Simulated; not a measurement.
# Nb(110) / 3 layers W(110) / Nb(110): resistance against film thickness, part 2 of 2

How does the resistance across the layers grow with the film in Nb(110) / 3 layers W(110) / Nb(110)?

unnamed code; plane-wave DFT, PBE, PAW files; ballistic transport by layer matching (Landauer), zero bias; PAW set soft_1.

So far. Step 2 (With 3 layers): The lead's potential steps by 1.6 meV from period to period, small in itself. The program estimates the junction's conductance to 4.4 % from the k-mesh, 1.9 % from the leads' distance from neutral and 0.5 % from their steps. Step 3 (With 5 layers, film layers 5): The conductance of the junction is 6.2e14 S/m², 24 % under the 8.1e14 S/m² of the last finished run.

## Step 4: With 6 layers, film layers 6

The stack now holds 6 film layers; the k-mesh follows the cell, and the energies span -0.27 to 0.27 eV.

System of this step: Nb(110) / 6 layers W(110) / Nb(110). The cell holds 14 atoms: 8 Nb and 6 W. Cell: a = 2.863 Å, b = 2.863 Å, c = 31.006 Å, α = 90.0°, β = 90.0°, γ = 109.5°. It derives from Nb and W. Regions: lead, 8 atoms (8 Nb); films, 6 atoms (6 W). The structure is stacked along c, and the current runs across the ab planes.

Contents of input.yaml:

```yaml
crystal:
  lattice:
    - [1.65315, -2.3379071506, 0.0]
    - [1.65315, 2.3379071506, 0.0]
    - [0.0, 0.0, 31.0056771624]
  atoms:
    - { symbol: Nb, position: [0.0, 0.0, 0.0377012755] }
    - { symbol: Nb, position: [0.5, 0.5, 0.1131038264] }
    - { symbol: Nb, position: [0.0, 0.0, 0.1885063773] }
    - { symbol: Nb, position: [0.5, 0.5, 0.2639089282] }
    - { symbol: W, position: [0.0, 0.0, 0.3346751697] }
    - { symbol: W, position: [0.5, 0.5, 0.4008051018] }
    - { symbol: W, position: [0.0, 0.0, 0.4669350339] }
    - { symbol: W, position: [0.5, 0.5, 0.5330649661] }
    - { symbol: W, position: [0.0, 0.0, 0.5991948982] }
    - { symbol: W, position: [0.5, 0.5, 0.6653248303] }
    - { symbol: Nb, position: [0.0, 0.0, 0.7360910718] }
    - { symbol: Nb, position: [0.5, 0.5, 0.8114936227] }
    - { symbol: Nb, position: [0.0, 0.0, 0.8868961736] }
    - { symbol: Nb, position: [0.5, 0.5, 0.9622987245] }
kpoints:
  mp_grid: { grid: [14, 14, 1] }
hamiltonian:
  xc: pbe
  pseudopotentials: { kind: paw, paw: { folder: soft_1 } }
scf:
  occupations: { method: fermi_dirac, width: 0.1 }
output:
  transmission:
    leads: [[0, 1]]
    kmesh: [26, 26]
    e_range: [-0.27, 0.27]
    de: 0.036
  write_potential: true
  write_density: true
  volumetric_format: npy
```

Launch:

```console
dft run input.yaml --threads 4 --pin off --max-ram 8192MiB --backend cpu --events-out ev --progress --plain --runs-dir out
```

Numbers of over 12 decimals in the logs are rounded to 6 here.

Output:

```text
[...]
Crystal: 14 atoms, lattice volume = 239.668 Å³
Basis set: ecut = 420 eV, 4705 PW (Γ)
Bands: 113, of which v1, the nominal top of the filled ones, is band 94 counted from 1 (93 counted from 0)
Symmetry: 8 space group operations
[...]
k-points: 57 of 196
[...]
--- Transmission ---
  basis      : 67 plane waves across, 48 finite elements along
  points     : 183, standing for a mesh of 26 x 26
[...]
filled         : 18.7 meV over the level at which it is neutral
    channels       : 1.832840e0 a spin
[...]
slowest decay  : 0.0531 /Å at (-0.4231, 0.1538)
  junction   : crystal 0 to crystal 0, 0.70 to 29.37 Å
    transmission   : 5.743659e-1 a spin
[...]
resistance     : 1.1747e-3 Ω µm² beyond half of each lead's own
[key lines of the parts left out:]
SCF converged after 10 iterations
Free energy (F): -98733.686394 eV
Fermi energy:    19.553227 eV
```

Wall time 3.6 min (4 threads of Arm Neoverse V2, shared host); peak memory 1.4 GiB.

Numbers from this step:

| Item | Value |
| --- | --- |
| free energy | -98733.6864 eV |
| energy at zero smearing | -98733.4724 eV |
| Fermi energy | 19.55 eV |
| step of the lead's potential | 2 meV |
| ballistic conductance of the lead | 1.85e15 S/m² |
| estimated errors of the lead's conductance | 0, 5.1, 1.7 % (band edges, k-mesh, distance from neutral) |
| lead conductance per cell | 1.844 G₀ |
| conductance of the junction | 5.83e14 S/m² |
| junction conductance per cell | 0.5814 G₀ |
| estimated errors of the junction's conductance | 0, 0, 6.9, 0.7, 1.1 % (energy step, band edges, k-mesh, leads' steps, distance from neutral) |
| area resistance that the stack adds (contact term taken off, spin by spin) | 1.175 fΩ m² |

Per spin. Transmission, zone mean against energy, zero at the Fermi level:

| energy (eV) | transmission, zone mean |
| --- | --- |
| -0.270 | 0.590 |
| -0.234 | 0.596 |
| -0.198 | 0.619 |
| -0.162 | 0.630 |
| -0.126 | 0.626 |
| -0.090 | 0.621 |
| -0.054 | 0.598 |
| -0.018 | 0.588 |
| 0.018 | 0.574 |
| 0.054 | 0.567 |
| 0.090 | 0.549 |
| 0.126 | 0.536 |
| 0.162 | 0.510 |
| 0.198 | 0.485 |
| 0.234 | 0.474 |
| 0.270 | 0.440 |

The conductance of the junction is 5.8e14 S/m², 5.9 % under the 6.2e14 S/m² of the last finished run, within the error estimates, leads' steps apart, of 6.7 and 6.9 %.

## Step 5: With 8 layers, film layers 8

The stack now holds 8 film layers; the k-mesh follows the cell, and the energies span -0.27 to 0.27 eV.

System of this step: Nb(110) / 8 layers W(110) / Nb(110). The cell holds 16 atoms: 8 Nb and 8 W. Its edges and angles: a = 2.863 Å, b = 2.863 Å, c = 35.106 Å, α = 90.0°, β = 90.0°, γ = 109.5°. It derives from Nb and W. Regions: lead, 8 atoms (8 Nb); films, 8 atoms (8 W). The structure is stacked along c, and the current runs across the ab planes.

input.yaml, the sections that differ from step 4:

```yaml
crystal:
  lattice:
    - [1.65315, -2.3379071506, 0.0]
    - [1.65315, 2.3379071506, 0.0]
    - [0.0, 0.0, 35.1064838148]
  atoms:
    - { symbol: Nb, position: [0.0, 0.0, 0.0332973698] }
    - { symbol: Nb, position: [0.5, 0.5, 0.0998921095] }
    - { symbol: Nb, position: [0.0, 0.0, 0.1664868492] }
    - { symbol: Nb, position: [0.5, 0.5, 0.2330815889] }
    - { symbol: W, position: [0.0, 0.0, 0.2955815889] }
    - { symbol: W, position: [0.5, 0.5, 0.3539868492] }
    - { symbol: W, position: [0.0, 0.0, 0.4123921095] }
    - { symbol: W, position: [0.5, 0.5, 0.4707973698] }
    - { symbol: W, position: [0.0, 0.0, 0.5292026302] }
    - { symbol: W, position: [0.5, 0.5, 0.5876078905] }
    - { symbol: W, position: [0.0, 0.0, 0.6460131508] }
    - { symbol: W, position: [0.5, 0.5, 0.7044184111] }
    - { symbol: Nb, position: [0.0, 0.0, 0.7669184111] }
    - { symbol: Nb, position: [0.5, 0.5, 0.8335131508] }
    - { symbol: Nb, position: [0.0, 0.0, 0.9001078905] }
    - { symbol: Nb, position: [0.5, 0.5, 0.9667026302] }
# kpoints, hamiltonian, scf, output: as in step 4
```

Output:

```text
[...]
Crystal: 16 atoms, lattice volume = 271.367 Å³
Basis set: ecut = 420 eV, 5315 PW (Γ)
Bands: 130, of which v1, the nominal top of the filled ones, is band 108 counted from 1 (107 counted from 0)
Symmetry: 8 space group operations
[...]
k-points: 57 of 196
[...]
--- Transmission ---
  basis      : 67 plane waves across, 54 finite elements along
  points     : 183, standing for a mesh of 26 x 26
[...]
filled         : 21.6 meV over the level at which it is neutral
    channels       : 1.815089e0 a spin
[...]
slowest decay  : 0.0560 /Å at (-0.4231, 0.1538)
  junction   : crystal 0 to crystal 0, 0.70 to 33.47 Å
    transmission   : 5.452786e-1 a spin
[...]
resistance     : 1.2593e-3 Ω µm² beyond half of each lead's own
[key lines of the parts left out:]
SCF converged after 10 iterations
Free energy (F): -119505.201712 eV
Fermi energy:    19.899849 eV
```

It took 4.4 min on 4 threads; peak memory 1.8 GiB; 12 min of CPU time.

This step gave:

* free energy: -119505.2017 eV
* energy at zero smearing: -119504.9655 eV
* Fermi energy: 19.90 eV
* step of the lead's potential: 2.1 meV
* ballistic conductance of the lead: 1.84e15 S/m²
* estimated errors of the lead's conductance: 0, 5.1, 2 % (band edges, k-mesh, distance from neutral)
* lead conductance per cell: 1.839 G₀
* conductance of the junction: 5.55e14 S/m²
* junction conductance per cell: 0.5537 G₀
* estimated errors of the junction's conductance: 0.3, 0.1, 7.7, 1.5, 0.7 % (energy step, band edges, k-mesh, leads' steps, distance from neutral)
* area resistance that the stack adds (contact term taken off, spin by spin): 1.259 fΩ m²

Per spin. The transmission, zone mean by energy, zero at the Fermi level:

```
energy (eV)  transmission, zone mean
     -0.270                    0.526
     -0.234                    0.536
     -0.198                    0.565
     -0.162                    0.567
     -0.126                    0.570
     -0.090                    0.572
     -0.054                    0.560
     -0.018                    0.560
      0.018                    0.545
      0.054                    0.543
      0.090                    0.552
      0.126                    0.545
      0.162                    0.503
      0.198                    0.488
      0.234                    0.463
      0.270                    0.433
```

The conductance of the junction is 5.6e14 S/m², 4.8 % under the 5.8e14 S/m² of the last finished run, within the error estimates, leads' steps apart, of 6.9 and 7.7 %.

## Step 6: With 10 layers, film layers 10

The stack now holds 10 film layers; the k-mesh follows the cell, and the energies span -0.27 to 0.27 eV.

System of this step: Nb(110) / 10 layers W(110) / Nb(110). The cell holds 18 atoms: 8 Nb and 10 W. Its edges and angles: a = 2.863 Å, b = 2.863 Å, c = 39.207 Å, α = 90.0°, β = 90.0°, γ = 109.5°. It derives from Nb and W. Regions: lead, 8 atoms (8 Nb); films, 10 atoms (10 W). The structure is stacked along c, and the current runs across the ab planes.

input.yaml, the sections that differ from step 5:

```yaml
crystal:
  lattice:
    - [1.65315, -2.3379071506, 0.0]
    - [1.65315, 2.3379071506, 0.0]
    - [0.0, 0.0, 39.2072904672]
  atoms:
    - { symbol: Nb, position: [0.0, 0.0, 0.0298146993] }
    - { symbol: Nb, position: [0.5, 0.5, 0.0894440979] }
    - { symbol: Nb, position: [0.0, 0.0, 0.1490734965] }
    - { symbol: Nb, position: [0.5, 0.5, 0.208702895] }
    - { symbol: W, position: [0.0, 0.0, 0.2646658349] }
    - { symbol: W, position: [0.5, 0.5, 0.316962316] }
    - { symbol: W, position: [0.0, 0.0, 0.3692587972] }
    - { symbol: W, position: [0.5, 0.5, 0.4215552783] }
    - { symbol: W, position: [0.0, 0.0, 0.4738517594] }
    - { symbol: W, position: [0.5, 0.5, 0.5261482406] }
    - { symbol: W, position: [0.0, 0.0, 0.5784447217] }
    - { symbol: W, position: [0.5, 0.5, 0.6307412028] }
    - { symbol: W, position: [0.0, 0.0, 0.683037684] }
    - { symbol: W, position: [0.5, 0.5, 0.7353341651] }
    - { symbol: Nb, position: [0.0, 0.0, 0.791297105] }
    - { symbol: Nb, position: [0.5, 0.5, 0.8509265035] }
    - { symbol: Nb, position: [0.0, 0.0, 0.9105559021] }
    - { symbol: Nb, position: [0.5, 0.5, 0.9701853007] }
# kpoints, hamiltonian, scf, output: as in step 5
```

Output:

```text
[...]
Crystal: 18 atoms, lattice volume = 303.065 Å³
Basis set: ecut = 420 eV, 5941 PW (Γ)
Bands: 147, of which v1, the nominal top of the filled ones, is band 122 counted from 1 (121 counted from 0)
Symmetry: 8 space group operations
[...]
k-points: 57 of 196
[...]
--- Transmission ---
  basis      : 67 plane waves across, 61 finite elements along
  points     : 183, standing for a mesh of 26 x 26
[...]
filled         : 19.7 meV over the level at which it is neutral
    channels       : 1.826923e0 a spin
[...]
slowest decay  : 0.0542 /Å at (-0.4231, 0.1538)
  junction   : crystal 0 to crystal 0, 0.70 to 37.57 Å
    transmission   : 5.619333e-1 a spin
[...]
resistance     : 1.2566e-3 Ω µm² beyond half of each lead's own
[key lines of the parts left out:]
SCF converged after 10 iterations
Free energy (F): -140276.746275 eV
Fermi energy:    20.162422 eV
```

The job ended after 5.2 min (4 threads; peak memory 2.2 GiB).

This step gave:

```
free energy                                                                : -140276.7463 eV
energy at zero smearing                                                    : -140276.4984 eV
Fermi energy                                                               : 20.16 eV
step of the lead's potential                                               : 2 meV
ballistic conductance of the lead                                          : 1.85e15 S/m²
estimated errors of the lead's conductance                                 : 0, 5.1, 1.8 % (band edges, k-mesh, distance from neutral)
lead conductance per cell                                                  : 1.842 G₀
conductance of the junction                                                : 5.56e14 S/m²
junction conductance per cell                                              : 0.5548 G₀
estimated errors of the junction's conductance                             : 0.1, 0.1, 8.1, 2.6, 0.4 % (energy step, band edges, k-mesh, leads' steps, distance from neutral)
area resistance that the stack adds (contact term taken off, spin by spin) : 1.257 fΩ m²
```

Per spin. Table of transmission, zone mean by energy, zero at the Fermi level:

```csv
energy (eV),"transmission, zone mean"
-0.270,0.508
-0.234,0.530
-0.198,0.556
-0.162,0.566
-0.126,0.566
-0.090,0.570
-0.054,0.559
-0.018,0.557
0.018,0.562
0.054,0.539
0.090,0.531
0.126,0.526
0.162,0.510
0.198,0.486
0.234,0.456
0.270,0.438
```

The conductance of the junction is 5.6e14 S/m², 0.20 % over the 5.6e14 S/m² of the last finished run, within the error estimates, leads' steps apart, of 7.7 and 8.1 %.

## Step 7: All levels side by side

Times are for 4 threads of Arm Neoverse V2, shared host. The runs compared:

```
no.  film layers  area resistance that the stack adds (contact term taken off, spin by spin) (fΩ m²)  conductance of the junction (S/m²)     time  memory (GiB)
  1            3                                                                              0.6865                             8.12e14  5.6 min           1.2
  2            5                                                                               1.071                             6.19e14  3.7 min           1.4
  3            6                                                                               1.175                             5.83e14  3.6 min           1.4
  4            8                                                                               1.259                             5.55e14  4.4 min           1.8
  5           10                                                                               1.257                             5.56e14  5.2 min           2.2
```

## Step 8: With 5 layers

A repeat with a deliberate mistake in the input, to see how the program answers it.

This step: plane-wave DFT, PBE, PAW files; ballistic transport by layer matching (Landauer), zero bias; changed: kpoints.mp_grid = "mp_gri", scf.max_iter = 60.

System of this step: Nb(110) / 5 layers W(110) / Nb(110). The cell holds 14 atoms: 9 Nb and 5 W. Cell: a = 2.863 Å, b = 2.863 Å, c = 31.293 Å, α = 90.0°, β = 90.0°, γ = 109.5°. It derives from Nb and W. Regions: lead, 9 atoms (9 Nb); films, 5 atoms (5 W). The structure is stacked along c, and the current runs across the ab planes.

Contents of input.yaml:

```yaml
crystal:
  lattice:
    - [1.65315, -2.3379071506, 0.0]
    - [1.65315, 2.3379071506, 0.0]
    - [0.0, 0.0, 31.2931809868]
  atoms:
    - { symbol: Nb, position: [0.0, 0.0, 0.0373548977] }
    - { symbol: Nb, position: [0.5, 0.5, 0.1120646932] }
    - { symbol: Nb, position: [0.0, 0.0, 0.1867744886] }
    - { symbol: Nb, position: [0.5, 0.5, 0.2614842841] }
    - { symbol: W, position: [0.0, 0.0, 0.3316003659] }
    - { symbol: W, position: [0.5, 0.5, 0.3971227341] }
    - { symbol: W, position: [0.0, 0.0, 0.4626451023] }
    - { symbol: W, position: [0.5, 0.5, 0.5281674705] }
    - { symbol: W, position: [0.0, 0.0, 0.5936898386] }
    - { symbol: Nb, position: [0.5, 0.5, 0.6638059205] }
    - { symbol: Nb, position: [0.0, 0.0, 0.7385157159] }
    - { symbol: Nb, position: [0.5, 0.5, 0.8132255114] }
    - { symbol: Nb, position: [0.0, 0.0, 0.8879353068] }
    - { symbol: Nb, position: [0.5, 0.5, 0.9626451023] }
kpoints:
  mp_gri: { grid: [14, 14, 1] }
hamiltonian:
  xc: pbe
  pseudopotentials: { kind: paw, paw: { folder: soft_1 } }
scf:
  occupations: { method: fermi_dirac, width: 0.1 }
  max_iter: 60
output:
  transmission:
    leads: [[0, 1]]
    kmesh: [26, 26]
    e_range: [-0.27, 0.27]
    de: 0.036
  write_potential: true
  write_density: true
  volumetric_format: npy
```

Output:

```text
Error: YAML parse error: error: line 22 column 3: unknown field `mp_gri`, expected one of mp_grid, list, band_path, initial_grid, further_shifts
  --> <input>:22:3
   |
20 |     - { symbol: Nb, position: [0.5, 0.5, 0.9626451023] }
21 | kpoints:
22 |   mp_gri: { grid: [14, 14, 1] }
   |   ^ unknown field `mp_gri`, expected one of mp_grid, list, band_path, initial_grid, further_shifts
23 | hamiltonian:
24 |   xc: pbe
   |
```

Elapsed: 0.02 s, on 4 threads; peak memory 0.016 GiB.

The program refused the input before any cycle.

The program's message: “Error: YAML parse error: error: line 22 column 3: unknown field `mp_gri`, expected one of mp_grid, list, band_path, initial_grid, further_shifts”

A key was misspelt on purpose.

## Step 9: Results

```
area resistance, 3 layers  : 0.686 fΩ m²
area resistance, 5 layers  : 1.07 fΩ m²
area resistance, 6 layers  : 1.17 fΩ m²
area resistance, 8 layers  : 1.26 fΩ m²
area resistance, 10 layers : 1.26 fΩ m²
```

The stack adds 0.69 fΩ m² with 3 layers and 1.3 fΩ m² with 10. From 5 to 10 layers it grows by 17 %, though no single step exceeds the two runs' error estimates together; nothing scatters inside a perfect film, so this is no ohmic growth. Atoms sit on ideal sites and aren't relaxed. Spin-orbit coupling is left out, which matters for W. The program's error estimates for the conductances, leads' steps apart, run from 4.4 to 8.1 %. W(110) is stretched by 4.5 % in plane to fit Nb(110), at its own atomic volume.

[Logs are printed without paths, hosts, clocks, repeated set-up lines and the standing remarks that a program may print on its own settings, such as how far it seeks lower states.]

[Hosts, paths, dates, database ids (printed as entryN), source tags and the programs' standing remarks are cut or masked in the printed files.]
